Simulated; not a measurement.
# Simulated STM of 1T-HgClI, 2 layers, AB, part 3 of 3

What would an STM show on 1T-HgClI, 2 layers, AB at several biases?

Plane-wave DFT, PBE-D4, built-in PAW (the session's first sound run).

So far. Step 2 (Relaxation): The lattice constant a goes from 3.451 to 4.140 Å.

## (3) Band densities for the images (continued)

Level of this step: plane-wave DFT, PBE-D4, built-in PAW; Tersoff-Hamann images.

Projected DOS per atom over height of the atomic layer and energy from the Fermi level. Layers: I Hg Cl I Hg Cl from below.

Ten even steps from '_' (0.00 states/eV) to '@' (3.67 states/eV), each cell a mean:
```
____________
____________
____________
____________
____________
______::==..
________..__
::++..______
__..________
____________
____________
______++____
::____@@..--
++____::__..
%%..--::__==
::__..--__%%
::__==::__**
--__##::__--
::__**..__..
::__--______
..__......__
______::==::
```
Columns: height of the atomic layer (Å) from 8.5 to 18.0 (not evenly spaced); rows upwards: energy from the Fermi level (eV) from -4.97 to 3.92.

Band density in the ca plane at fractional y = 0.000, with atoms of Hg and I within 0.2 Å of it.

Values in Å⁻³, 6 rows by 16 columns, each cell a mean:
```
0.00 0.00 0.00 0.00 0.00 0.00 0.00 0.00 0.00 0.00 0.00 0.00 0.02 0.08 0.03 0.00
0.00 0.00 0.00 0.00 0.00 0.00 0.00 0.00 0.00 0.00 0.00 0.00 0.02 0.09 0.03 0.00
0.00 0.00 0.00 0.00 0.00 0.00 0.00 0.00 0.00 0.00 0.00 0.00 0.00 0.01 0.00 0.00
0.00 0.00 0.00 0.00 0.00 0.00 0.00 0.00 0.00 0.00 0.00 0.00 0.01 0.02 0.01 0.00
0.00 0.00 0.00 0.00 0.00 0.00 0.00 0.00 0.00 0.00 0.00 0.00 0.03 0.10 0.04 0.00
0.00 0.00 0.00 0.00 0.00 0.00 0.00 0.00 0.00 0.00 0.00 0.00 0.01 0.06 0.02 0.00
```
Columns run along c (16.0 Å, from fractional 0.05 to 0.66 of the cell), rows up along a (4.1 Å). Atoms in or near the plane, at fractional coordinates: Hg at (0.39, 0.00), I at (0.56, 0.00).

Band density in the ca plane at fractional y = 0.000, with atoms of Hg and I within 0.2 Å of it.

Ten steps, logarithmic in the rise over the least value, from '0' (0.00 Å⁻³) to '9' (0.22 Å⁻³), each cell a mean:
```
00000000000000000000001465410013579999999742
00000000000000000112210344310012478999998631
00000000000000001234431011100001357899986421
00000000000000002345543100111101245677764211
00000000000000012456653210122210123455432121
00000000000000012456654210122210023444432121
00000000000000012356553100111110134566653211
00000000000000001344442101100001356888875310
00000000000000001123321233210002468999997531
00000000000000000011101455410013579999998642
00000000000000000000000465300013589999999742
```
Columns run along c (16.0 Å, from fractional 0.05 to 0.66 of the cell), rows up along a (4.1 Å). Atoms in or near the plane, at fractional coordinates: Hg at (0.39, 0.00), I at (0.56, 0.00).

Band density in the ca plane at fractional y = 0.000, with atoms of Hg and I within 0.2 Å of it.

Values in Å⁻³, 6 rows by 16 columns, each cell a mean:
```
0.00 0.00 0.00 0.00 0.00 0.00 0.01 0.01 0.09 0.10 0.00 0.02 0.18 0.22 0.21 0.02
0.00 0.00 0.00 0.00 0.00 0.01 0.04 0.05 0.01 0.01 0.01 0.01 0.08 0.19 0.10 0.01
0.00 0.00 0.00 0.00 0.00 0.01 0.08 0.12 0.03 0.01 0.02 0.01 0.02 0.04 0.02 0.01
0.00 0.00 0.00 0.00 0.00 0.01 0.07 0.11 0.03 0.01 0.02 0.01 0.02 0.06 0.03 0.01
0.00 0.00 0.00 0.00 0.00 0.01 0.03 0.03 0.02 0.03 0.00 0.01 0.11 0.23 0.14 0.01
0.00 0.00 0.00 0.00 0.00 0.00 0.01 0.01 0.11 0.12 0.00 0.02 0.19 0.22 0.21 0.03
```
Columns run along c (16.0 Å, from fractional 0.05 to 0.66 of the cell), rows up along a (4.1 Å). Atoms in or near the plane, at fractional coordinates: Hg at (0.39, 0.00), I at (0.56, 0.00).

Over the biases and setpoints the corrugation runs from 0.13 to 1.0 Å.

## (4) A changed input

A run with a changed input: it repeats the earlier run that gave the images with kpoints.mp_grid.grid from [24, 24, 1] to [5, 5, 1]; its output block differs too.

input.yaml

```yaml
crystal:
  lattice:
    - [4.139503874, 0.0, 0.0]
    - [-2.069751937, 3.5849155139, 0.0]
    - [0.0, 0.0, 26.4823805583]
  atoms:
    - { symbol: I, position: [0.6666666667, 0.3333333333, 0.3209681237] }
    - { symbol: Hg, position: [0.0, 0.0, 0.388930978] }
    - { symbol: Cl, position: [0.3333333333, 0.6666666667, 0.4412024929] }
    - { symbol: I, position: [0.0, 0.0, 0.5587041317] }
    - { symbol: Hg, position: [0.3333333333, 0.6666666667, 0.6263956304] }
    - { symbol: Cl, position: [0.6666666667, 0.3333333333, 0.6790318763] }
kpoints:
  mp_grid: { grid: [5, 5, 1] }
hamiltonian:
  xc: pbe
  dispersion: d4
scf:
  occupations: { method: fermi_dirac, width: 0.05 }
  convergence: { dr2_threshold: 1.0e-09 }
  n_extra_bands: 13
efield:
  axis: 3
  dipole_correction: true
  ramp_position: 0.97
  ramp_width: 0.06
output:
  band_densities: [{ e_range: [-1.5, 0] }, { e_range: [0, 1.5] }]
  write_potential: true
  write_density: true
  volumetric_format: npy
```

On the command line:

```sh
> dft run input.yaml --threads 2 --pin off --max-ram 3072MiB --backend cpu --events-out ev --progress --plain --runs-dir out
```

Numbers of over 12 decimals in the logs are rounded to 6 here.

The log of the run:

```text
[...]
Crystal: 6 atoms, lattice volume = 392.992 Å³
Basis set: ecut = 420 eV, 7577 PW (Γ)
Bands: 57, of which v1, the nominal top of the filled ones, is band 44 counted from 1 (43 counted from 0)
Symmetry: 6 space group operations
[...]
k-points: 5 of 25 (time reversal used)
[...]
SCF iter   1: F=—  HF=-44815.503397 eV  |F-HF|=—  |Δ(HF+E_count)|=         —  Δρ=1.56e-3  dr2=5.56e-2  ethr=1.77e-3  p=-0.141 e·Å  D=-6.51e-2 V/Å  ΔV_dip=1.72 eV  dr2_dipole=9.09e-3  V_vac-E_F(+/−)=6.66/4.94 eV  ⟨swp⟩=12.4  Hψ=1532  notcnv=0  defer=7
[...]
SCF iter  10: F=-44815.494223 eV  HF=-44815.494223 eV  |F-HF|=2.55e-10  |Δ(HF+E_count)|=   5.23e-9  Δρ=2.04e-7  dr2=2.29e-10  ethr=1.14e-12  p=-0.124 e·Å  D=-5.71e-2 V/Å  ΔV_dip=1.51 eV  dr2_dipole=1.74e-12  V_vac-E_F(+/−)=6.32/4.81 eV  ⟨swp⟩=13.0  Hψ=1166  notcnv=0
SCF 1 converged in 10 iterations: F = -44815.494223 eV  dr2 = 2.29e-10
[...]
SCF converged after 10 iterations
Free energy (F): -44815.494223 eV
[...]
Internal energy: -44815.494196 eV  (E = F + TS)
E sigma→0 (E₀):  -44815.494210 eV
Entropy (-TS):   -0.000027 eV (-0.005 meV/atom)
Fermi energy:    0.329234 eV
Dipole field:    D = -0.057124 V/Å  (p = -0.124062 e·Å, saw-weighted, corrected)
Work function:   Φ+ = 6.3212 eV   Φ− = 4.8084 eV
[...]
--- Band table (eV; the first three rows and the last of 5) ---
  k-point 0: bands = [... 40 lower, -0.8020, -0.8020, -0.1072, -0.1072, 0.7350, 1.7209, 3.8722, 4.6132, ... 9 higher]
  k-point 1: bands = [... 40 lower, -1.4864, -0.9965, -0.9753, -0.2944, 1.2808, 2.0260, 4.4331, 5.0693, ... 9 higher]
  k-point 2: bands = [... 40 lower, -1.6848, -1.1960, -0.8585, -0.4791, 0.9158, 1.6845, 4.3652, 5.2117, ... 9 higher]
  k-point 4: bands = [... 40 lower, -1.8349, -1.5156, -1.0804, -0.7507, 1.1618, 1.9311, 5.1883, 5.7206, ... 9 higher]
--- Band densities, each state counted as filled ---
  window                                       electrons  max residual (eV)  cut levels
  e_range: [-1.5, 0]                            4.640000             2.3e-6           0
  e_range: [0, 1.5]                             2.560000             6.7e-5           0
```

Elapsed: 4 s, on 2 threads of Intel Xeon Platinum 8559C (Emerald Rapids), shared host; peak memory 0.67 GiB; 7.6 s of CPU time.

| quantity | this run | earlier run | difference |
| --- | --- | --- | --- |
| dipole along the normal (e·Å) | -0.1241 | -0.1234 | -6.7e-4 |
| decay constant at -1.5 V (Å⁻¹) | 1.556 | 1.553 | 0.0025 |
| corrugation at -1.5 V, setpoint from 2.5 Å (Å) | 0.9055 | 0.9192 | -0.014 |
| decay constant at +1.5 V (Å⁻¹) | 1.189 | 1.201 | -0.012 |
| corrugation at +1.5 V, setpoint from 2.5 Å (Å) | 0.4064 | 0.4430 | -0.037 |

What moves beyond 0.01 in its unit (for the dipole 0.5 % and 5e-5 e·Å, for corrugations under 0.1 Å a tenth of their size): corrugation at +1.5 V, setpoint from 2.5 Å (-0.0366 Å), corrugation at -1.5 V, setpoint from 2.5 Å (-0.0137 Å), decay constant at +1.5 V (-0.012 Å⁻¹) and dipole along the normal (-0.000666 e·Å).

The change shows in the results, which are not taken further.

## (5) Varying the input

This step: plane-wave DFT, PBE-D4, built-in PAW; Tersoff-Hamann images, but for the change named below.

An input spoilt on purpose, to show how the run answers: it repeats the earlier run that gave the images with magnetization.spin_polarized to [1, 2], and scf.max_iter set to 100; its output block differs too.

Changes to input.yaml since step 4:

```diff
@@ -13,3 +13,3 @@
 kpoints:
-  mp_grid: { grid: [5, 5, 1] }
+  mp_grid: { grid: [24, 24, 1] }
 hamiltonian:
@@ -21,2 +21,3 @@
   n_extra_bands: 13
+  max_iter: 100
 efield:
@@ -31 +32,3 @@
   volumetric_format: npy
+magnetization:
+  spin_polarized: [1, 2]
```

The log of the run:

```text
Error: YAML parse error: error: line 34 column 19: expected string scalar
  --> <input>:34:19
   |
32 |   volumetric_format: npy
33 | magnetization:
34 |   spin_polarized: [1, 2]
   |                   ^ expected string scalar
```

Elapsed: 0.02 s, on 2 threads; peak memory 0.03 GiB.

The input was rejected at the start.

The program's message: “Error: YAML parse error: error: line 34 column 19: expected string scalar”

The fault put into the input: a value of the wrong type.

## (6) Summary of results

* filled states, sample bias -1 V, setpoint the mean density at 2.5 Å: corrugation 0.54 Å, highest over Cl
* filled states, sample bias -1 V, setpoint the mean density at 4 Å: corrugation 0.19 Å, highest over Cl
* filled states, sample bias -1.5 V, setpoint the mean density at 2.5 Å: corrugation 0.92 Å, highest over Cl
* filled states, sample bias -1.5 V, setpoint the mean density at 4 Å: corrugation 0.46 Å, highest over Cl
* filled states, sample bias -2.5 V, setpoint the mean density at 2.5 Å: corrugation 1.0 Å, highest over Cl
* filled states, sample bias -2.5 V, setpoint the mean density at 4 Å: corrugation 0.40 Å, highest over Cl
* empty states, sample bias +1 V, setpoint the mean density at 2.5 Å: corrugation 0.39 Å, highest over Cl
* empty states, sample bias +1 V, setpoint the mean density at 4 Å: corrugation 0.13 Å, highest over Cl
* empty states, sample bias +1.5 V, setpoint the mean density at 2.5 Å: corrugation 0.44 Å, highest over Cl
* empty states, sample bias +1.5 V, setpoint the mean density at 4 Å: corrugation 0.17 Å, highest 2.4 Å off the nearest upper atom (Cl)
* empty states, sample bias +2.5 V, setpoint the mean density at 2.5 Å: corrugation 0.43 Å, highest over Cl
* empty states, sample bias +2.5 V, setpoint the mean density at 4 Å: corrugation 0.18 Å, highest over Cl

The bright spots lie over Cl in the filled states and over Cl or, by bias and height, over a site between the upper atoms in the empty states, with corrugations from 0.13 to 1.0 Å. Between 3 and 5 Å the density falls as exp(−2κz) with κ from 1.18 to 1.56 Å⁻¹, so the current drops by a factor of 11 to 23 per ångström. Biases count from the Fermi level of the run, which lies in the gap, so windows that don't reach a band edge give no image. The Tersoff-Hamann model takes an s-wave tip and leaves out forces between tip and sample. Images nearer than 3 Å are at the edge of what it can describe. Spin-orbit coupling is left out, which matters for the bands of elements this heavy.

[Logs are printed without paths, hosts, clocks, repeated set-up lines and the standing remarks that a program may print on its own settings, such as how far it seeks lower states.]

[Hosts, paths, dates, database ids (printed as entryN), source tags and the programs' standing remarks are cut or masked in the printed files.]
